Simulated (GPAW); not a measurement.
**STM contrast on Mg/Co(0001)**

What would a tunnelling microscope show on Mg/Co(0001)?

Calculated with GPAW 26.7.0; GPAW, PAW setups; slab in vacuum, relaxation, in the first sound run; inputs show where later runs differ.

This is a report of a sequence of runs, with most program output left out.

## 1. The structure

The cell holds 5 atoms: 4 Co and 1 Mg. Its edges and angles: a = 2.510 Å, b = 2.510 Å, c = 22.507 Å, α = 90.0°, β = 90.0°, γ = 60.0°. Vacuum lies along c.

## 2. Relaxing the atoms

Forces are removed first; all later runs use this geometry. The lowest 2 atoms are held at bulk positions and keep their forces.

run.py

```python
import json
import numpy as np
from ase import Atoms
from ase.constraints import FixAtoms
from ase.optimize import BFGS
from gpaw import GPAW, PW

slab = Atoms(
    ['Co', 'Co', 'Co', 'Co', 'Mg'],
    positions=[
        [2.51000, 1.44915, 7.00000],
        [0.00000, 0.00000, 9.03561],
        [2.51000, 1.44915, 11.07122],
        [0.00000, 0.00000, 13.10683],
        [1.25500, 0.72457, 15.50674]],
    cell=[[2.51, 0.0, 0.0], [1.255, 2.17372, 0.0], [0.0, 0.0, 22.50674]],
    pbc=[True, True, False],
    magmoms=[1.7, 1.7, 1.7, 1.7, 0.0])

slab.calc = GPAW(mode=PW(400), xc='PBE', kpts={'size': (14, 14, 1), 'gamma': True},
                 occupations={'name': 'fermi-dirac', 'width': 0.1}, nbands='200%',
                 convergence={'density': 1e-05}, maxiter=200,
                 poissonsolver={'dipolelayer': 'xy'},
                 symmetry={'tolerance': 1e-3, 'extra_ids': [1, 1, 0, 0, 0]}, txt='slab.txt')
result = {}
slab.set_constraint(FixAtoms([0, 1]))
path = []
opt = BFGS(slab, maxstep=0.2)
opt.attach(lambda: path.append((slab.get_potential_energy(), slab.positions.tolist(), slab.get_forces().tolist())))
result['relaxed'] = bool(opt.run(fmax=0.03, steps=40))
result['path'] = path
energy = slab.get_potential_energy()
fermi = slab.calc.get_fermi_level()
v = slab.calc.get_electrostatic_potential().mean((0, 1)) - fermi
n = slab.calc.get_pseudo_density().mean((0, 1))
L = slab.cell[2, 2]
z = np.arange(len(v)) * L / len(v)
low, high = slab.positions[:, 2].min(), slab.positions[:, 2].max()
below, above = np.interp([low - 4.8, high + 4.8], z, v)
slopes = [np.interp(x, z, np.gradient(v, z)) for x in (low - 4.8, high + 4.8)]
eps = np.array([[slab.calc.get_eigenvalues(k, s) for k in range(len(slab.calc.get_ibz_k_points()))]
                for s in range(slab.calc.get_number_of_spins())]) - fermi
top, bottom = eps[eps < 0].max(), eps[eps > 0].min()
dipole = slab.get_dipole_moment()[2]
print(f'energy {energy:.4f} eV, Fermi level {fermi:.4f} eV, dipole {dipole:.5f} e A')
print(f'potential 4.8 A off the faces, from the Fermi level: lower {below:.4f} eV, upper {above:.4f} eV')
print(f'slope of the potential there: lower {slopes[0]:.5f}, upper {slopes[1]:.5f} eV/A')
print(f'nearest levels on the mesh: {top:.4f} and {bottom:.4f} eV')
print('magnetic moment', round(slab.get_magnetic_moment(), 3))
result.update(energy=energy, fermi=fermi, dipole=dipole, below=below, above=above, slopes=slopes, edges=[top, bottom],
              z=z.tolist(), v=v.tolist(), n=n.tolist(), positions=slab.positions.tolist(),
              forces=slab.get_forces(apply_constraint=False).tolist(), moments=slab.get_magnetic_moments().tolist())
json.dump(result, open('result.json', 'w'))
```

Run with:

```sh
OMP_NUM_THREADS=1 OPENBLAS_NUM_THREADS=1 python run.py
```

The job ended after 44 min (1 thread of Arm Neoverse V1, shared host; peak memory 0.27 GiB).

Step by step:

| step | energy less that of the first step (eV) | largest force (eV/Å) |
| --- | --- | --- |
| 1 | 0.0000 | 0.3221 |
| 2 | -0.0026 | 0.2795 |
| 3 | -0.0146 | 0.1650 |
| 4 | -0.0152 | 0.1581 |
| 5 | -0.0179 | 0.0847 |
| 6 | -0.0184 | 0.1012 |
| 7 | -0.0189 | 0.0952 |
| 8 | -0.0195 | 0.0822 |
| 9 | -0.0206 | 0.1141 |
| 10 | -0.0216 | 0.1025 |
| 11 | -0.0219 | 0.0411 |
| 12 | -0.0219 | 0.0066 |

The atoms that moved most (Å):

| atom | dx | dy | dz | length |
| --- | --- | --- | --- | --- |
| Mg5 | 0.000 | 0.000 | -0.142 | 0.142 |
| Co4 | 0.000 | 0.000 | -0.049 | 0.049 |
| Co3 | 0.000 | 0.000 | 0.010 | 0.010 |

The relaxed structure:

```xyz
5
Lattice="2.5100 0.0000 0.0000 1.2550 2.1737 0.0000 0.0000 0.0000 22.5067" Properties=species:S:1:pos:R:3
Co    2.5100    1.4491    7.0000
Co    0.0000    0.0000    9.0356
Co    2.5100    1.4491   11.0810
Co    0.0000    0.0000   13.0576
Mg    1.2550    0.7246   15.3646
```

This step gave:

- dipole along the normal: 0.02496 e·Å
- levels nearest the Fermi level on the mesh: -0.005172, 0.005268 eV from the Fermi level
- upper work function: 4.170 eV
- lower work function: 4.993 eV
- site moments: 1.793, 1.741, 1.679, 1.518, -0.01385 μB
- sum of the site moments: 6.717 μB

The electrostatic potential energy of an electron (without an applied field's), less the Fermi level, planar mean oscillates, so the rows of the table below give means over windows of 2.04 Å about each position, cut where the curve ends. Its maxima inside the range that stand out by 2 % of the span (Å: eV): 8.0: -0.708, 10.1: -0.643, 12.1: -1.20, 14.1: 0.0615. Its minima: 7.0: -23.6, 9.0: -23.8, 11.0: -23.7, 13.1: -23.7, 15.3: -17.3.

Electrostatic potential energy of an electron (without an applied field's), less the Fermi level, planar mean against z; means over each step:

z (Å), electrostatic potential energy of an electron (without an applied field's), less the Fermi level, planar mean (eV) and a bar from the least value:
```
     1.02        5.0 ##############################
     3.06        5.0 ##############################
     5.10        4.0 ############################
     7.14      -10.2 
     9.18      -10.4 
    11.22      -10.5 
    13.26      -10.2 #
    15.30       -8.7 ###
    17.34        3.0 ##########################
    19.38        4.2 ############################
    21.42        4.2 ############################
```

The pseudo valence density, planar mean oscillates, so the rows of the table below give means over windows of 2.04 Å about each position, cut where the curve ends. Its maxima inside the range that stand out by 2 % of the span (Å: e/Å³): 7.1: 1.74, 9.0: 1.79, 11.1: 1.76, 13.1: 1.80, 15.4: 2.44. Its minima: 7.9: 0.309, 10.1: 0.295, 12.0: 0.328, 14.4: 0.181.

The pseudo valence density, planar mean by z; means over each step:

| z (Å) | pseudo valence density, planar mean (e/Å³) |
| --- | --- |
| 3.06 | 2.1e-4 |
| 5.10 | 0.0383 |
| 7.14 | 0.793 |
| 9.18 | 0.808 |
| 11.22 | 0.815 |
| 13.26 | 0.791 |
| 15.30 | 0.857 |
| 17.34 | 0.0297 |
| 19.38 | 3.1e-4 |
| 21.42 | 2.6e-6 |

Site moment by atom:

| atom | site moment (μB) |
| --- | --- |
| Co1 | 1.79 |
| Co2 | 1.74 |
| Co3 | 1.68 |
| Co4 | 1.52 |
| Mg5 | -0.01 |

The relaxation lowered the energy of the cell by 0.0219 eV (energies extrapolated to zero smearing; the optimiser's log prints free energies). The largest force left on a free atom is 0.0066 eV/Å.

## 3. The slab's potential

With the geometry fixed, the planar mean of the potential gives the vacuum level on each side.

This step: GPAW, PAW setups; slab in vacuum (GPAW 26.7.0).

Edit run.py of step 2 so:

```diff
@@ -3,4 +3,3 @@
 from ase import Atoms
-from ase.constraints import FixAtoms
-from ase.optimize import BFGS
+from ase.dft.stm import STM
 from gpaw import GPAW, PW
@@ -12,5 +11,5 @@
         [0.00000, 0.00000, 9.03561],
-        [2.51000, 1.44915, 11.07122],
-        [0.00000, 0.00000, 13.10683],
-        [1.25500, 0.72457, 15.50674]],
+        [2.51000, 1.44915, 11.08104],
+        [-0.00000, 0.00000, 13.05757],
+        [1.25500, 0.72457, 15.36462]],
     cell=[[2.51, 0.0, 0.0], [1.255, 2.17372, 0.0], [0.0, 0.0, 22.50674]],
@@ -23,10 +22,4 @@
                  poissonsolver={'dipolelayer': 'xy'},
-                 symmetry={'tolerance': 1e-3, 'extra_ids': [1, 1, 0, 0, 0]}, txt='slab.txt')
+                 symmetry={'tolerance': 1e-3}, txt='slab.txt')
 result = {}
-slab.set_constraint(FixAtoms([0, 1]))
-path = []
-opt = BFGS(slab, maxstep=0.2)
-opt.attach(lambda: path.append((slab.get_potential_energy(), slab.positions.tolist(), slab.get_forces().tolist())))
-result['relaxed'] = bool(opt.run(fmax=0.03, steps=40))
-result['path'] = path
 energy = slab.get_potential_energy()
@@ -52,2 +45,16 @@
               forces=slab.get_forces(apply_constraint=False).tolist(), moments=slab.get_magnetic_moments().tolist())
+
+# Images need the states of the whole zone, up to time reversal
+slab.calc = slab.calc.fixed_density(symmetry={'point_group': False}, txt='states.txt', nbands='260%',
+                                    convergence={'bands': 'CBM+0.8'})
+stm = STM(slab)
+result['stm'] = []
+for bias in [-0.5, 0.5]:
+    height = high + 3.5
+    current = stm.get_averaged_current(bias, height)
+    x, y, h = stm.scan(bias, current)
+    i, f = divmod(height / L * stm.ldos.shape[2], 1)
+    I = abs((1 - f) * stm.ldos[:, :, int(i)] + f * stm.ldos[:, :, int(i) + 1])
+    print(f'bias {bias} V: mean current at 3.5 A {current:.4e}, corrugation {np.ptp(h):.4f} A')
+    result['stm'].append(dict(bias=bias, current=current, h=(h - high).tolist(), I=I.tolist()))
 json.dump(result, open('result.json', 'w'))
```

Wall time 13 min (1 thread); peak memory 0.85 GiB.

This step gave:

```yaml
levels_nearest_the_fermi_level_on_the_mesh: -0.005169, 0.005273 eV from the Fermi level
corrugation_minus_0p5: 0.01265 Å
corrugation_0p5: 0.01432 Å
```

The electrostatic potential energy of an electron (without an applied field's), less the Fermi level, planar mean oscillates, so the rows of the table below give means over windows of 2.04 Å about each position, cut where the curve ends. Its maxima inside the range that stand out by 2 % of the span (Å: eV): 8.0: -0.708, 10.1: -0.643, 12.1: -1.20, 14.1: 0.0614. Its minima: 7.0: -23.6, 9.0: -23.8, 11.0: -23.7, 13.1: -23.7, 15.3: -17.3.

The electrostatic potential energy of an electron (without an applied field's), less the Fermi level, planar mean by z; means over each step:

| z (Å) | electrostatic potential energy of an electron (without an applied field's), less the Fermi level, planar mean (eV) |
| --- | --- |
| 1.02 | 4.96 |
| 3.06 | 4.99 |
| 5.10 | 3.98 |
| 7.14 | -10.2 |
| 9.18 | -10.4 |
| 11.22 | -10.5 |
| 13.26 | -10.2 |
| 15.30 | -8.71 |
| 17.34 | 2.97 |
| 19.38 | 4.16 |
| 21.42 | 4.19 |

Pseudo valence density, planar mean against z:

| z (Å) | pseudo valence density, planar mean (e/Å³) |
| --- | --- |
| 0.00 | 3.0e-6 |
| 0.64 | 0 |
| 1.29 | 2.8e-6 |
| 1.71 | 4.0e-6 |
| 2.36 | 1.5e-5 |
| 3.00 | 6.9e-5 |
| 3.64 | 3.6e-4 |
| 4.29 | 0.00179 |
| 4.72 | 0.00528 |
| 5.36 | 0.0268 |
| 6.00 | 0.137 |
| 6.64 | 0.905 |
| 7.29 | 1.11 |
| 7.93 | 0.309 |
| 8.36 | 0.425 |
| 9.00 | 1.79 |
| 9.65 | 0.481 |
| 10.29 | 0.352 |
| 10.93 | 1.56 |
| 11.36 | 1.14 |
| 12.00 | 0.328 |
| 12.65 | 0.783 |
| 13.29 | 1.30 |
| 13.93 | 0.273 |
| 14.36 | 0.181 |
| 15.00 | 0.920 |
| 15.65 | 1.33 |
| 16.29 | 0.111 |
| 16.93 | 0.0389 |
| 17.58 | 0.00979 |
| 18.01 | 0.00354 |
| 18.65 | 7.4e-4 |
| 19.29 | 1.5e-4 |
| 19.93 | 3.3e-5 |
| 20.58 | 3.0e-6 |
| 21.01 | 0 |
| 21.65 | 3.9e-6 |
| 22.29 | 0 |

Tip height over the top atom over a1 and a2. Sample bias -0.5 V, constant current at the mean current 3.5 Å over the top atom.

Values in Å, 12 rows by 12 columns:
```
3.501 3.501 3.502 3.505 3.504 3.499 3.497 3.497 3.499 3.504 3.505 3.502
3.502 3.502 3.502 3.505 3.507 3.505 3.502 3.500 3.502 3.505 3.507 3.505
3.502 3.503 3.503 3.502 3.504 3.505 3.504 3.503 3.503 3.504 3.505 3.504
3.498 3.500 3.503 3.500 3.498 3.499 3.502 3.503 3.503 3.503 3.502 3.499
3.495 3.497 3.500 3.500 3.497 3.495 3.497 3.500 3.503 3.503 3.500 3.497
3.495 3.495 3.497 3.499 3.497 3.495 3.495 3.497 3.502 3.504 3.502 3.497
3.495 3.495 3.497 3.497 3.497 3.497 3.495 3.495 3.499 3.505 3.505 3.499
3.498 3.497 3.497 3.497 3.497 3.497 3.497 3.497 3.498 3.504 3.507 3.504
3.502 3.500 3.500 3.499 3.497 3.497 3.499 3.500 3.500 3.502 3.505 3.505
3.502 3.503 3.503 3.500 3.497 3.497 3.497 3.500 3.503 3.503 3.502 3.502
3.501 3.502 3.503 3.500 3.497 3.495 3.495 3.497 3.500 3.503 3.502 3.501
3.500 3.501 3.502 3.502 3.498 3.495 3.495 3.495 3.498 3.502 3.502 3.501
```
Columns: a1 from 0 to 0.917; rows upwards: a2 from 0 to 0.917.

Local density of states summed over the bias window over a1 and a2. Sample bias -0.5 V, constant height 3.5 Å over the top atom.

Values in units of 1e-5 arbitrary, 12 rows by 12 columns:
```
7.7 7.7 7.7 7.8 7.8 7.7 7.6 7.6 7.7 7.8 7.8 7.7
7.7 7.7 7.7 7.8 7.8 7.8 7.7 7.7 7.7 7.8 7.8 7.8
7.7 7.7 7.7 7.7 7.8 7.8 7.8 7.7 7.7 7.8 7.8 7.8
7.7 7.7 7.7 7.7 7.7 7.7 7.7 7.7 7.7 7.7 7.7 7.7
7.6 7.6 7.7 7.7 7.6 7.6 7.6 7.7 7.7 7.7 7.7 7.6
7.6 7.6 7.7 7.7 7.7 7.6 7.6 7.6 7.7 7.8 7.7 7.6
7.6 7.6 7.6 7.7 7.7 7.6 7.6 7.6 7.7 7.8 7.8 7.7
7.7 7.6 7.7 7.7 7.6 7.7 7.7 7.6 7.7 7.8 7.8 7.8
7.7 7.7 7.7 7.7 7.7 7.7 7.7 7.7 7.7 7.7 7.8 7.8
7.7 7.7 7.7 7.7 7.7 7.6 7.7 7.7 7.7 7.7 7.7 7.7
7.7 7.7 7.7 7.7 7.6 7.6 7.6 7.6 7.7 7.7 7.7 7.7
7.7 7.7 7.7 7.7 7.7 7.6 7.6 7.6 7.7 7.7 7.7 7.7
```
Columns: a1 from 0 to 0.917; rows upwards: a2 from 0 to 0.917.

Tip height over the top atom over a1 and a2. Sample bias 0.5 V, constant current at the mean current 3.5 Å over the top atom.

Values in Å, 12 rows by 12 columns:
```
3.501 3.501 3.502 3.505 3.504 3.499 3.497 3.497 3.499 3.504 3.505 3.502
3.500 3.499 3.500 3.505 3.507 3.503 3.500 3.500 3.500 3.503 3.507 3.505
3.501 3.499 3.499 3.501 3.504 3.503 3.503 3.506 3.506 3.503 3.503 3.504
3.499 3.499 3.499 3.499 3.499 3.499 3.500 3.506 3.511 3.506 3.500 3.499
3.497 3.497 3.498 3.498 3.497 3.497 3.497 3.500 3.506 3.506 3.500 3.497
3.496 3.497 3.497 3.498 3.497 3.497 3.496 3.497 3.500 3.503 3.500 3.497
3.497 3.497 3.498 3.500 3.500 3.498 3.497 3.497 3.499 3.503 3.503 3.499
3.499 3.497 3.497 3.500 3.502 3.500 3.497 3.497 3.499 3.504 3.507 3.504
3.501 3.499 3.498 3.498 3.500 3.500 3.498 3.498 3.499 3.501 3.505 3.505
3.500 3.499 3.499 3.498 3.497 3.498 3.497 3.498 3.499 3.499 3.500 3.502
3.501 3.499 3.499 3.499 3.497 3.497 3.497 3.497 3.499 3.499 3.499 3.501
3.502 3.501 3.500 3.501 3.499 3.497 3.496 3.497 3.499 3.501 3.500 3.501
```
Columns: a1 from 0 to 0.917; rows upwards: a2 from 0 to 0.917.

Local density of states summed over the bias window over a1 and a2. Sample bias 0.5 V, constant height 3.5 Å over the top atom.

Ten even steps from '_' (1.16 × 1e-4 arbitrary) to '@' (1.19 × 1e-4 arbitrary):
```
----==**++::____::++**==
--::--**##==------==##**
--::::--++====####====++
::::::::::::--##@@##--::
____....______--####--__
____......______--==--__
____..----..____::====::
::__..--==--..__::++##++
--::....----....::--****
--::::..........::::--==
--::::::________::::::--
==------::______::------
```
Columns: a1 from 0 to 0.917; rows upwards: a2 from 0 to 0.917.

Force by atom:

| atom | x (eV/Å) | y (eV/Å) | z (eV/Å) | size |
| --- | --- | --- | --- | --- |
| Co1 | 0.000 | 0.000 | 0.428 | 0.428 |
| Co2 | 0.000 | 0.000 | -0.430 | 0.430 |
| Co3 | 0.000 | 0.000 | -0.006 | 0.006 |
| Co4 | 0.000 | 0.000 | 0.004 | 0.004 |
| Mg5 | 0.000 | 0.000 | 0.004 | 0.004 |

The potential is flat to 0.002 eV/Å where it is read, so the vacuum is wide enough.

## 4. A changed run

One more run, with changed settings.

Edit run.py of step 3 so:

```diff
@@ -3,4 +3,4 @@
 from ase import Atoms
-from ase.dft.stm import STM
 from gpaw import GPAW, PW
+from gpaw.external import ConstantElectricField
 
@@ -20,4 +20,5 @@
                  occupations={'name': 'fermi-dirac', 'width': 0.1}, nbands='200%',
-                 convergence={'density': 1e-05}, maxiter=200,
+                 convergence={'density': 1e-05}, maxiter=50,
                  poissonsolver={'dipolelayer': 'xy'},
+                 external=ConstantElectricField(3.0, [0, 0, 1]),
                  symmetry={'tolerance': 1e-3}, txt='slab.txt')
@@ -45,16 +46,2 @@
               forces=slab.get_forces(apply_constraint=False).tolist(), moments=slab.get_magnetic_moments().tolist())
-
-# Images need the states of the whole zone, up to time reversal
-slab.calc = slab.calc.fixed_density(symmetry={'point_group': False}, txt='states.txt', nbands='260%',
-                                    convergence={'bands': 'CBM+0.8'})
-stm = STM(slab)
-result['stm'] = []
-for bias in [-0.5, 0.5]:
-    height = high + 3.5
-    current = stm.get_averaged_current(bias, height)
-    x, y, h = stm.scan(bias, current)
-    i, f = divmod(height / L * stm.ldos.shape[2], 1)
-    I = abs((1 - f) * stm.ldos[:, :, int(i)] + f * stm.ldos[:, :, int(i) + 1])
-    print(f'bias {bias} V: mean current at 3.5 A {current:.4e}, corrugation {np.ptp(h):.4f} A')
-    result['stm'].append(dict(bias=bias, current=current, h=(h - high).tolist(), I=I.tolist()))
 json.dump(result, open('result.json', 'w'))
```

Wall time 24 min (1 thread); peak memory 0.61 GiB.

The run stopped without converging, so none of its numbers is a property of the system.

The fault put into the input: a field far too strong, under a cap of 50 iterations, which ended the run (field = 3.0).

## 5. Outcome

```
work function, upper and lower face : 4.170 and 4.993 eV
dipole along the normal             : 0.0250 e Å
corrugation at -0.5 V               : 0.0127 Å
corrugation at 0.5 V                : 0.0143 Å as printed, 0.0069 Å or less without short-wave noise
```

At 0.5 V GPAW's map carries short-wave noise, which can't be real at this height: without waves under 1.5 Å it spans 0.0069 Å against 0.014 Å printed. The reading below uses the filtered value, which may still be too high. In GPAW's constant-current maps the tip height varies by under 0.05 Å at every bias shown (0.013 Å at most), which is near the numerical ripple of the maps: an s-wave tip would see an almost flat surface. Negative sample bias images filled states, positive bias empty ones. The two faces differ by 0.82 eV, the step that the slab's dipole makes (e p/(ε0 A) gives 0.83 eV), so the dipole layer is needed. The images are of Tersoff-Hamann type: an s-wave tip, no tip-sample forces, heights closer than in a microscope. The cell of 5.46 Å² holds one Mg, started on one chosen site; other sites and coverages weren't tried. One magnetic start was tried; another order may lie lower. The in-plane lattice was kept as typed, which isn't the functional's own and leaves some strain; spin-orbit coupling and temperature are left out.

[Logs are printed without paths, hosts, clocks, repeated set-up lines and the standing remarks that a program may print on its own settings, such as how far it seeks lower states.]

[Hosts, paths, dates, database ids (printed as entryN), source tags and the programs' standing remarks are cut or masked in the printed files.]
